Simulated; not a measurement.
# CH2 on Pd(110), longbridge start, 2x2 cell: work function, bands and core levels

What would XPS and UPS show for CH2 on Pd(110), longbridge start, 2x2 cell? Spin–orbit coupling is left out of the bands throughout.

Main program and level: unnamed code; DFT, PBE, plane-wave PAW, scalar-relativistic; PAW set soft_1.

### Step 1. Set-up

The cell holds 5 atoms: 5 Pd. Its edges and angles: a = 3.940 Å, b = 2.786 Å, c = 20.572 Å, α = 90.0°, β = 90.0°, γ = 90.0°. It derives from Pd. Vacuum lies along c.

### Step 2. The clean face

The clean face is the reference for what the added atoms change.

input.yaml reads:

```yaml
crystal:
  lattice:
    - [3.94, 0.0, 0.0]
    - [0.0, 2.7860007179, 0.0]
    - [0.0, 0.0, 20.5720014357]
  atoms:
    - { symbol: Pd, position: [0.0, 0.0, 0.635426819] }
    - { symbol: Pd, position: [0.5, 0.5, 0.56771341] }
    - { symbol: Pd, position: [0.0, 0.0, 0.5] }
    - { symbol: Pd, position: [0.5, 0.5, 0.43228659] }
    - { symbol: Pd, position: [0.0, 0.0, 0.364573181] }
kpoints:
  mp_grid: { grid: [10, 14, 1] }
scf:
  occupations: { method: fermi_dirac, width: 0.05 }
  n_extra_bands: 12
hamiltonian:
  xc: pbe
  pseudopotentials: { kind: paw, paw: { folder: soft_1 } }
output:
  forces: true
  write_potential: true
  volumetric_format: []
  dos:
    projected: true
    de: 0.05
    e_range: [-30, 12]
    method: { smearing: { sigma: 0.1, scheme: gaussian } }
efield:
  axis: 3
  dipole_correction: true
relax:
  f_tol: 0.03
  max_steps: 50
  constraints: [{ sites: [2, 3, 4] }]
```

Command:

```sh
dft run input.yaml --threads 8 --pin off --max-ram 40960MiB --backend cuda --events-out ev --progress --plain --runs-dir out
```

Numbers of over 12 decimals in the logs are rounded to 6 here.

The program printed:

```text
The last accepted step is kept in <dir> (removed where the run ends without a failure and the disk answers)
scf.n_extra_bands = 12 over 45 filled bands (N_el = 90.0): the run solves 57 bands
Engine: dft, aarch64-unknown-linux-gnu
Pseudopotentials: kind: paw
Pseudopotential: Pd, paw, valence charge 18, recommended cutoff 420 eV (normal), soft_1/Pd.paw
Functional definition: PBE
  parameter kappa = 0.804
  parameter beta = 0.066725
  exchange = pbe_x(kappa = kappa, mu = beta*pi^2/3)
  correlation = pbe_c(beta = beta)
[...]
Crystal: 5 atoms, lattice volume = 225.816 Å³
Basis set: ecut = 420 eV, 4425 PW (Γ), exchange–correlation on 54×40×288 points (8 copies of the dense FFT grid, shifted against one another)
Bands: 57, of which v1, the nominal top of the filled ones, is band 45 counted from 1 (44 counted from 0)
Symmetry: 4 space group operations
k-points: 48 of 140
Non-local potential: Pd, projectors of the file, l = 0: 2, l = 1: 2, l = 2: 2, l = 3: 1
PAW form: soft (Blöchl's): semilocal exchange-correlation on the pseudo side does not see the compensation charge
PAW one-centre angular grid: Pd, 590 points (default); XC on 64 Gauss nodes
Initial density: superposition of atomic densities (neutral atoms: chi_scale 0, normalization atom)
Initial wavefunctions: pseudopotential atomic-orbital guess
[...]
Functional: x = pbe(κ = 0.804, μ = 0.219515), c = pbe(β = 0.066725)
SCF iter   1: F=—  HF=-34867.087017 eV  |F-HF|=—  |Δ(HF+E_count)|=         —  Δρ=9.36e-2  dr2=2.58e1  ethr=3.10e-3  p=0.000 e·Å  D=5.76e-14 V/Å  ΔV_dip=-0.00 eV  dr2_dipole=6.77e-9  V_vac-E_F(+/−)=2.72/2.72 eV  ⟨swp⟩=8.8  Hψ=12416  notcnv=0  defer=10
efield: sawtooth ramp at fractional position 0.9500 (placed from the atoms, in the widest stretch of the axis that holds none; the zero of the levels goes with the place), width 0.1000; the density the first Hamiltonian is built on has a dipole p = 0.000 e·Å; the dipole correction subtracts the counter field D = 5.76e-14 V/Å, which shifts the + side's vacuum level by -0.00 eV against the − side's; the planar-averaged density in the ramp window peaks in size at 1.0e-6 e/Å³
preconditioner: auto → LDOS  [metal: Δε(μ)=0.009 eV  Ē_g=6.562 eV  σ=0.050 eV  W_gap=0.05  n_scr=46 (ndim 8)  ℏωp=17.5 eV  f_vac=0.602  D(μ)=10.26/eV (n_scr^D=90)  β→1.0]
SCF iter   2: F=—  HF=-34867.966177 eV  |F-HF|=—  |Δ(HF+E_count)|=   8.79e-1  Δρ=1.01e-1  dr2=2.12e1  ethr=3.10e-3  p=0.000 e·Å  D=4.67e-5 V/Å  ΔV_dip=-0.00 eV  dr2_dipole=4.05e-7  V_vac-E_F(+/−)=4.42/4.42 eV  ⟨swp⟩=3.6  Hψ=7446  notcnv=0  defer=144
[...]
SCF iter  10: F=-34862.338350 eV  HF=-34862.338361 eV  |F-HF|=1.14e-5  |Δ(HF+E_count)|=   1.20e-6  Δρ=7.27e-5  dr2=1.42e-5  ethr=2.50e-8  p=-0.000 e·Å  D=-1.14e-7 V/Å  ΔV_dip=0.00 eV  dr2_dipole=2.60e-11  V_vac-E_F(+/−)=4.75/4.75 eV  ⟨swp⟩=18.0  Hψ=27113  notcnv=0
SCF 1 converged in 10 iterations: F = -34862.338350 eV  dr2 = 1.42e-5
  greatest PAW one-centre occupation: 0.999 electrons in one spin orbital (limit 2), on the Pd atom at site 0 (counted from 0), in its partial waves of l = 0
relax step   1: F+E_penalty+E_count = -34862.33835007 eV  Δ(F+E_penalty+E_count) = +0.000e0 eV  max|allowed force component| = 5.004e-1 eV/Å  Δτ_max = 0.0000 Å  (10 SCF iters, dr2 threshold 2.25e-5 eV, accepted)
[...]
iter 1 solved again at ethr=2.21e-3 eV; its pass at ethr=3.10e-3 eV (dr2=1.99e0 eV) is discarded
SCF iter   1: F=—  HF=-34862.412572 eV  |F-HF|=—  |Δ(HF+E_count)|=         —  Δρ=1.34e-2  dr2=1.98e0  ethr=2.21e-3  p=-0.000 e·Å  D=-8.64e-7 V/Å  ΔV_dip=0.00 eV  dr2_dipole=5.35e-1  V_vac-E_F(+/−)=4.70/4.70 eV  ⟨swp⟩=1.0  Hψ=10268  notcnv=0  defer=49
efield: sawtooth ramp at fractional position 0.9500 (handed on by an earlier solve), width 0.1000; the density the first Hamiltonian is built on has a dipole p = -0.000 e·Å; the dipole correction subtracts the counter field D = -8.64e-7 V/Å, which shifts the + side's vacuum level by +0.00 eV against the − side's; the planar-averaged density in the ramp window peaks in size at 3.0e-6 e/Å³
preconditioner: auto → LDOS  [metal: Δε(μ)=0.006 eV  Ē_g=7.395 eV  σ=0.050 eV  W_gap=0.03  n_scr=46 (ndim 8)  ℏωp=17.5 eV  f_vac=0.598  D(μ)=13.34/eV (n_scr^D=142)  β→1.0]
[...]
SCF 2 converged in 8 iterations: F = -34862.367622 eV  dr2 = 9.99e-6
relax step   2: F+E_penalty+E_count = -34862.36762170 eV  Δ(F+E_penalty+E_count) = -2.927e-2 eV  max|allowed force component| = 2.227e-1 eV/Å  Δτ_max = 0.1159 Å  (8 SCF iters, dr2 threshold 1.57e-5 eV, accepted)
[...]
SCF 3 converged in 8 iterations: F = -34862.371864 eV  dr2 = 9.46e-7
relax step   3: F+E_penalty+E_count = -34862.37186442 eV  Δ(F+E_penalty+E_count) = -4.243e-3 eV  max|allowed force component| = 2.534e-2 eV/Å  Δτ_max = 0.0399 Å  (8 SCF iters, dr2 threshold 3.10e-6 eV, accepted)
[...]
SCF 4 converged in 4 iterations: F = -34862.371865 eV  dr2 = 1.37e-8
relax step   4: F+E_penalty+E_count = -34862.37186547 eV  Δ(F+E_penalty+E_count) = -1.054e-6 eV  max|allowed force component| = 2.541e-2 eV/Å  Δτ_max = 0.0000 Å  (4 SCF iters, accepted)
[...]
SCF converged after 4 iterations
Free energy (F): -34862.371865 eV
Harris-Foulkes:  -34862.371865 eV  (|F-HF|=6.66e-9)
Internal energy: -34862.262175 eV  (E = F + TS)
E sigma→0 (E₀):  -34862.317020 eV
Entropy (-TS):   -0.109690 eV (-21.938 meV/atom)
Fermi energy:    3.173137 eV
Dipole field:    D = -0.000700 V/Å  (p = -0.000873 e·Å, saw-weighted, corrected)
Work function:   Φ+ = 4.7690 eV   Φ− = 4.7546 eV
Levels:          The Fermi level and band energies are counted from a zero that moves with the ramp; work functions are not
--- Per-component energies (eV) ---
  E_band       = -2143.351807
  E_kinetic    = 2240.578513
  E_local      = -111361.250633  (includes V_loc(G=0)·N_el)
  E_nonlocal   = 1856.316999
  E_hartree    = 54063.741416
  E_xc         = -687.701486
  E_vxc        = -868.957502  (∫ρ·V_xc dr)
  E_paw        = -19056.862825  (= ΣΔE_a)
  E_vpaw       = -2137.513664  (= ΣTr[D̂ρ^β])
  E_aug_tail   = 0.001183  (compensation charges beyond the density's cutoff)
  E_efield     = 0.000000  (sawtooth field / dipole correction)
  E_vefield    = -0.000137  (∫n·V_field dr)
  E_ewald      = 38082.914658
  E_smearing   = -0.109690  (= −TS)
  E_closure    = 0.000000  (closes the sum)
  Σ components = -34862.371865   (vs F -34862.371865, Δ=0.00e0)
--- Forces (eV/Å), atoms counted from 1 ---
  atom   1  Pd     0.00000000     0.00000000     0.00936424
  atom   2  Pd     0.00000000     0.00000000    -0.02540585
  atom   3  Pd     0.00000000     0.00000000    -0.11528428
  atom   4  Pd     0.00000000     0.00000000    -0.38013537
  atom   5  Pd     0.00000000     0.00000000     0.51148805
  max |Σ_I F_I| component: 2.68e-5 eV/Å
--- Band table (eV; the first three rows and the last of 48) ---
  k-point 0: bands = [... 41 lower, 2.5184, 2.5376, 2.8694, 3.0117, 3.0926, 3.4052, 3.5568, 5.4815, ... 8 higher]
  k-point 1: bands = [... 41 lower, 2.5188, 2.5580, 2.7191, 2.9577, 3.2145, 3.2779, 3.6393, 5.5933, ... 8 higher]
  k-point 2: bands = [... 41 lower, 2.5064, 2.5419, 2.6306, 2.8818, 3.0400, 3.3730, 3.8683, 5.9147, ... 8 higher]
  k-point 47: bands = [... 41 lower, 3.1721, 3.1834, 3.2366, 3.3060, 5.4483, 5.6817, 7.9693, 8.4322, ... 8 higher]
--- Relaxed structure (4 steps of the walk, 4 accepted, 0 SCFs on fresh bases) ---
  F+E_penalty+E_count = -34862.37186547 eV   max|allowed force component| = 2.541e-2 eV/Å
  atoms:
    - { symbol: Pd, position: [0.0, 0.0, 0.631735] }
    - { symbol: Pd, position: [0.500000, 0.5, 0.570875] }
    - { symbol: Pd, position: [0.0, 0.0, 0.5] }
    - { symbol: Pd, position: [0.500000, 0.5, 0.43228659] }
    - { symbol: Pd, position: [0.0, 0.0, 0.364573181] }
```

Elapsed: 4.5 s, on 1 × NVIDIA GB200 with 8 threads of Arm Neoverse V2, shared host; peak memory 1.3 GiB.

The steps of the relaxation:

```csv
step,energy less that of the first step (eV),largest force component (eV/Å)
1,0.0000,0.5004
2,-0.0293,0.2227
3,-0.0335,0.0253
4,-0.0335,0.0254
```

The run keeps the 4 symmetry operations that it works with, so distortions that break them were not tested.

The atoms that moved most (Å):

```csv
atom,dx,dy,dz,length
Pd1,0.000,0.000,-0.076,0.076
Pd2,0.000,0.000,0.065,0.065
```

Final coordinates:

```xyz
5
Lattice="3.9400 0.0000 0.0000 0.0000 2.7860 0.0000 0.0000 0.0000 20.5720" Properties=species:S:1:pos:R:3
Pd    0.0000    0.0000   12.9960
Pd    1.9700    1.3930   11.7440
Pd    0.0000    0.0000   10.2860
Pd    1.9700    1.3930    8.8930
Pd    0.0000    0.0000    7.5000
```

This step gave:

| Quantity | Value |
| --- | --- |
| free energy | -34862.3719 eV |
| energy at zero smearing | -34862.3170 eV |
| smearing term TS | 0.1097 eV |
| Fermi energy | 3.173 eV |
| symmetry operations | 4 |
| zero of energy | Fermi level |
| share of occupied states in no projected shell | 0.0614 of the occupied states in the window |
| DOS at the Fermi level | 13.93 states/eV/cell |
| work function, upper face | 4.769 eV |
| work function, lower face | 4.755 eV |

The DOS has structure finer than the step of the table below, so its rows give means over 0.5 eV, whole bins alone (the curve runs from -7.83 to 7.38 eV). Peaks (eV: height): total -3.02: 12.9, -2.23: 15.0, -1.12: 12.9, -0.42: 14.4; Pd 4d -3.02: 12.2, -2.23: 14.3, -1.12: 12.2, -0.42: 13.9; Pd 5p* 4.67: 3.05, 5.67: 2.94, 6.47: 3.09, 7.17: 3.40; Pd 5s -4.33: 0.0705.

* holds the states left over by the projection beside any projected weight of its own. DOS against E, zero at the Fermi level; means over each step; values in states/eV/cell:

```csv
E (eV),total,Pd 4d,Pd 5p*,Pd 5s
-7.0,0,0,0,0
-6.5,0.00231,8.8e-5,0.00222,1.9e-7
-6.0,0.284,0.0153,0.269,4.7e-5
-5.5,0.465,0.0585,0.406,3.3e-4
-5.0,0.813,0.357,0.453,0.00371
-4.5,6.31,5.41,0.848,0.0485
-4.0,8.50,7.98,0.477,0.0422
-3.5,7.74,7.38,0.336,0.0222
-3.0,11.2,10.6,0.529,0.0141
-2.5,10.5,10.0,0.414,0.00555
-2.0,12.7,12.0,0.626,0.00618
-1.5,10.2,9.69,0.478,0.00527
-1.0,11.5,10.9,0.567,0.00441
-0.5,13.1,12.6,0.570,0.00486
0.0,11.1,10.5,0.636,0.00455
0.5,1.76,0.746,1.01,0.00280
1.0,1.58,0.353,1.22,0.00245
1.5,1.38,0.194,1.19,0.00125
2.0,1.08,0.120,0.956,7.3e-4
2.5,1.99,0.166,1.82,9.8e-4
3.0,1.92,0.101,1.82,5.0e-4
3.5,1.58,0.0574,1.52,3.0e-4
4.0,1.95,0.0728,1.88,3.3e-4
4.5,2.13,0.0498,2.08,1.7e-4
5.0,1.86,0.0349,1.83,1.0e-4
5.5,2.53,0.0284,2.50,8.8e-5
6.0,2.24,0.0149,2.22,5.5e-5
6.5,2.59,0.0105,2.58,4.2e-5
7.0,3.15,0.0148,3.14,8.2e-5
```

This run's widths, added to any smearing of the DOS itself: Gaussian 0.15 eV, Lorentzian 0.1 eV plus 0.08 an eV of depth. Intensity against binding energy, zero at the Fermi level; values in % of the maximum within 13 eV:

```csv
binding energy (eV),21.2 eV,60 eV,1486.7 eV,5950 eV
-1.0,2.12,2.05,2.15,2.16
-0.5,4.31,4.18,4.36,4.38
0.0,54.7,52.2,55.6,55.8
0.5,97.6,97.7,97.7,97.9
1.0,83.2,80.5,84.7,85.5
1.5,78.4,81.5,77.5,77.3
2.0,86.3,84.1,87.3,87.7
2.5,75.6,71.2,76.9,77.2
3.0,74.3,69.4,75.6,76.0
3.5,56.9,50.6,58.4,58.6
4.0,51.6,41.4,54.6,55.5
4.5,34.6,27.2,36.5,37.4
5.0,10.5,8.56,10.9,11.4
5.5,4.29,3.56,4.44,4.79
6.0,2.39,1.99,2.47,2.70
6.5,1.51,1.28,1.56,1.64
7.0,1.07,0.925,1.11,1.14
7.5,0.811,0.707,0.838,0.858
```

The planar mean, electrostatic potential oscillates, so the rows of the table below give means over windows of 1.43 Å about each position, cut where the curve ends. Its maxima inside the range that stand out by 2 % of the span (Å: eV): 8.1: -6.37, 9.6: -6.71, 11.0: -5.68, 12.4: -8.77. Its minima: 7.6: -9.68, 8.9: -10.2, 10.3: -10.2, 11.7: -10.4, 13.0: -10.1.

From the Fermi level. Table of planar mean, electrostatic potential by z; means over each step:

```csv
z (Å),"planar mean, electrostatic potential (eV)"
0.71,4.76
2.15,4.75
3.58,4.75
5.01,4.69
6.44,1.39
7.87,-7.86
9.30,-8.38
10.73,-7.90
12.16,-9.45
13.59,-3.06
15.02,4.54
16.45,4.76
17.88,4.77
19.31,4.77
```

The spectra weight each projected shell by its atomic cross section (Dirac–Hartree–Slater) and angular factor, for linear light with the analyser at 30° from the polarisation. Broadening, on top of any smearing of the DOS itself: a Gaussian of 0.15 eV and a Lorentzian of 0.1 eV plus 0.08 times the binding energy (full widths), Fermi edge at 20 K. Each atom is damped by exp[−depth/(λ cos θ)], θ = 75° from the normal, λ from the universal curve. Curves are cut 10 eV under the photon energy, above any shell that the free atom's threshold puts out of reach, or at the lower edge of the window: 7.8 eV at 21.2 eV, 7.8 eV at 60 eV, 7.8 eV at 1486.7 eV and 7.8 eV at 5950 eV. Dipole terms alone, which is rough above 3 keV; no background, satellites or final-state effects.

Share of each shell in the spectrum's area (%), by photon energy:

```csv
shell,21.2 eV,60 eV,1486.7 eV,5950 eV
Pd 4d,99.7,100.0,99.7,98.7
```

Cross sections used, in Mb an electron:

```csv
shell,21.2 eV,60 eV,1486.7 eV,5950 eV
Pd 4d,2.7,1.0,0.0016,1.9e-5
```

At the Fermi level the DOS is 13.93 states/eV a cell, and on the broadened curves Pd 4d holds 95 % of the total there.

### Step 3. Relaxing the atoms

System of this step: H2Pd20C. The cell holds 23 atoms: 2 H, 1 C and 20 Pd. Cell: a = 7.880 Å, b = 5.572 Å, c = 22.192 Å, α = 90.0°, β = 90.0°, γ = 90.0°. It derives from Pd. How the cell was made: adsorbate; added: CH2; site: longbridge; coverage 0.25 monolayer; cell: 2x2; on one face. Regions: ad, 3 atoms (2 H and 1 C); L1, 4 atoms (4 Pd); L2, 4 atoms (4 Pd); L3, 4 atoms (4 Pd); rest, 8 atoms (8 Pd). Vacuum lies along c.

Levels and vacuum steps follow bond lengths, so the atoms are relaxed first. 12 atoms are held to stand for the bulk. A dipole correction cancels the field between unlike faces.

input.yaml reads:

```yaml
crystal:
  lattice:
    - [7.88, 0.0, 0.0]
    - [0.0, 5.5720014357, 0.0]
    - [0.0, 0.0, 22.1920014357]
  atoms:
    - { symbol: H, position: [0.366153421, 0.0, 0.662040397] }
    - { symbol: H, position: [0.13822675, 0.0, 0.662040397] }
    - { symbol: C, position: [0.252195887, 0.0, 0.634102403] }
    - { symbol: Pd, position: [0.0, 0.0, 0.589041122] }
    - { symbol: Pd, position: [0.5, 0.0, 0.589041122] }
    - { symbol: Pd, position: [0.0, 0.5, 0.589041122] }
    - { symbol: Pd, position: [0.5, 0.5, 0.589041122] }
    - { symbol: Pd, position: [0.25, 0.25, 0.526270743] }
    - { symbol: Pd, position: [0.75, 0.25, 0.526270743] }
    - { symbol: Pd, position: [0.25, 0.75, 0.526270743] }
    - { symbol: Pd, position: [0.75, 0.75, 0.526270743] }
    - { symbol: Pd, position: [0.0, 0.0, 0.463500363] }
    - { symbol: Pd, position: [0.5, 0.0, 0.463500363] }
    - { symbol: Pd, position: [0.0, 0.5, 0.463500363] }
    - { symbol: Pd, position: [0.5, 0.5, 0.463500363] }
    - { symbol: Pd, position: [0.25, 0.25, 0.400729983] }
    - { symbol: Pd, position: [0.75, 0.25, 0.400729983] }
    - { symbol: Pd, position: [0.25, 0.75, 0.400729983] }
    - { symbol: Pd, position: [0.75, 0.75, 0.400729983] }
    - { symbol: Pd, position: [0.0, 0.0, 0.337959603] }
    - { symbol: Pd, position: [0.5, 0.0, 0.337959603] }
    - { symbol: Pd, position: [0.0, 0.5, 0.337959603] }
    - { symbol: Pd, position: [0.5, 0.5, 0.337959603] }
kpoints:
  mp_grid: { grid: [4, 6, 1] }
scf:
  occupations: { method: fermi_dirac, width: 0.05 }
  n_extra_bands: 17
hamiltonian:
  xc: pbe
  pseudopotentials: { kind: paw, paw: { folder: soft_1 } }
output:
  forces: true
  write_potential: true
  volumetric_format: []
efield:
  axis: 3
  dipole_correction: true
relax:
  f_tol: 0.03
  max_steps: 45
  constraints: [{ sites: [11, 12, 13, 14, 15, 16, 17, 18, 19, 20, 21, 22] }]
```

The program printed:

```text
[...]
concurrent solve slots: 6 of 8 are kept, ahead of what memory takes: no pass of the eigensolver takes more rounds on 6
[...]
Crystal: 23 atoms, lattice volume = 974.392 Å³
Basis set: ecut = 420 eV, 19067 PW (Γ), exchange–correlation on 108×80×300 points (8 copies of the dense FFT grid, shifted against one another)
Bands: 200, of which v1, the nominal top of the filled ones, is band 183 counted from 1 (182 counted from 0)
Symmetry: 2 space group operations
[...]
k-points: 12 of 24 (time reversal used)
[...]
SCF iter   1: F=—  HF=-139755.540464 eV  |F-HF|=—  |Δ(HF+E_count)|=         —  Δρ=1.01e-1  dr2=1.55e2  ethr=3.10e-3  p=-0.000 e·Å  D=-3.43e-9 V/Å  ΔV_dip=0.00 eV  dr2_dipole=2.21e0  V_vac-E_F(+/−)=2.75/2.75 eV  ⟨swp⟩=6.5  Hψ=8793  notcnv=0
[...]
SCF iter   2: F=—  HF=-139758.150414 eV  |F-HF|=—  |Δ(HF+E_count)|=    2.61e0  Δρ=1.11e-1  dr2=1.15e2  ethr=3.10e-3  p=0.020 e·Å  D=3.78e-3 V/Å  ΔV_dip=-0.08 eV  dr2_dipole=2.81e0  V_vac-E_F(+/−)=4.20/4.29 eV  ⟨swp⟩=4.0  Hψ=6814  notcnv=0  defer=16
[...]
SCF iter  12: F=-139730.364798 eV  HF=-139730.364807 eV  |F-HF|=9.00e-6  |Δ(HF+E_count)|=   7.03e-7  Δρ=3.05e-5  dr2=1.76e-5  ethr=6.15e-9  p=0.079 e·Å  D=1.46e-2 V/Å  ΔV_dip=-0.32 eV  dr2_dipole=6.38e-7  V_vac-E_F(+/−)=4.42/4.74 eV  ⟨swp⟩=11.3  Hψ=23865  notcnv=0
SCF 1 converged in 12 iterations: F = -139730.364798 eV  dr2 = 1.76e-5
[...]
relax step   1: F+E_penalty+E_count = -139730.36479769 eV  Δ(F+E_penalty+E_count) = +0.000e0 eV  max|allowed force component| = 3.083e0 eV/Å  Δτ_max = 0.0000 Å  (12 SCF iters, dr2 threshold 2.25e-5 eV, accepted)
[...]
SCF 2 converged in 8 iterations: F = -139730.718073 eV  dr2 = 7.96e-5
[...]
SCF 3 converged in 8 iterations: F = -139730.995511 eV  dr2 = 1.38e-5
[...]
SCF 4 converged in 8 iterations: F = -139731.341660 eV  dr2 = 3.22e-5
[...]
SCF 5 converged in 9 iterations: F = -139731.481018 eV  dr2 = 1.08e-5
[...]
SCF 6 converged in 7 iterations: F = -139731.570213 eV  dr2 = 6.22e-5
[...]
SCF 7 converged in 8 iterations: F = -139731.578815 eV  dr2 = 1.25e-6
[...]
SCF 8 converged in 10 iterations: F = -139731.581042 eV  dr2 = 3.18e-8
[...]
SCF converged after 10 iterations
[...]
--- Relaxed structure (8 steps of the walk, 8 accepted, 0 SCFs on fresh bases) ---
  F+E_penalty+E_count = -139731.58104182 eV   max|allowed force component| = 2.084e-2 eV/Å
  atoms:
    - { symbol: H, position: [0.352473, 0.0, 0.642159] }
    - { symbol: H, position: [0.147661, 0.0, 0.642172] }
    - { symbol: C, position: [0.249997, 0.0, 0.602753] }
    - { symbol: Pd, position: [-0.023917, 0.0, 0.590169] }
    - { symbol: Pd, position: [0.523886, 0.0, 0.590155] }
    - { symbol: Pd, position: [-0.015526, 0.5, 0.586354] }
    - { symbol: Pd, position: [0.515475, 0.5, 0.586337] }
    - { symbol: Pd, position: [0.249952, 0.247997, 0.535399] }
    - { symbol: Pd, position: [0.750006, 0.249721, 0.525364] }
    - { symbol: Pd, position: [0.249952, 0.752003, 0.535399] }
    - { symbol: Pd, position: [0.750006, 0.750279, 0.525364] }
    - { symbol: Pd, position: [0.0, 0.0, 0.463500363] }
    - { symbol: Pd, position: [0.500000, 0.0, 0.463500363] }
    - { symbol: Pd, position: [0.0, 0.5, 0.463500363] }
    - { symbol: Pd, position: [0.500000, 0.5, 0.463500363] }
    - { symbol: Pd, position: [0.250000, 0.25, 0.400729983] }
    - { symbol: Pd, position: [0.750000, 0.25, 0.400729983] }
    - { symbol: Pd, position: [0.250000, 0.750000, 0.400729983] }
    - { symbol: Pd, position: [0.750000, 0.750000, 0.400729983] }
    - { symbol: Pd, position: [0.0, 0.0, 0.337959603] }
    - { symbol: Pd, position: [0.500000, 0.0, 0.337959603] }
    - { symbol: Pd, position: [0.0, 0.5, 0.337959603] }
    - { symbol: Pd, position: [0.500000, 0.5, 0.337959603] }
```

Wall time 11 s (1 × NVIDIA GB200 with 8 threads); peak memory 1.6 GiB.

The steps of the relaxation:

```csv
step,energy less that of the first step (eV),largest force component (eV/Å)
1,0.0000,3.0829
2,-0.3533,2.2582
3,-0.6307,1.3483
4,-0.9769,0.5555
5,-1.1162,1.7734
6,-1.2054,0.2034
7,-1.2140,0.1098
8,-1.2162,0.0208
```

Forces are held to the 2 operations that the run works with; a distortion that breaks them can't arise in this run.

The atoms that moved most (Å):

```csv
atom,dx,dy,dz,length
C3,-0.017,0.000,-0.696,0.696
H1,-0.108,0.000,-0.441,0.454
H2,0.074,0.000,-0.441,0.447
Pd10,0.000,0.011,0.203,0.203
Pd8,0.000,-0.011,0.203,0.203
Pd4,-0.188,0.000,0.025,0.190
Pd5,0.188,0.000,0.025,0.190
Pd6,-0.122,0.000,-0.060,0.136
```

Numbers from this step:

| Property | Result |
| --- | --- |
| free energy | -139731.5810 eV |
| energy at zero smearing | -139731.3972 eV |
| smearing term TS | 0.3677 eV |
| Fermi energy | 2.866 eV |
| symmetry operations | 2 |
| work function, upper face | 4.473 eV |
| work function, lower face | 4.743 eV |

The relaxation ends 53 meV an atom lower, with a largest force component of 0.021 eV/Å on the free atoms. For the work function, upper face, step 2 gave 4.77 eV; this run, with 23 atoms, gives 4.47 eV (-6 %).

(Continued in part 2 of 3.)

[Logs are printed without paths, hosts, clocks, repeated set-up lines and the standing remarks that a program may print on its own settings, such as how far it seeks lower states.]

[Hosts, paths, dates, database ids (printed as entryN), source tags and the programs' standing remarks are cut or masked in the printed files.]

[Maps of the electrostatic potential energy from the program leave out the sawtooth potential of an applied field or a dipole correction, so their vacuum need not be flat; work functions include it.]
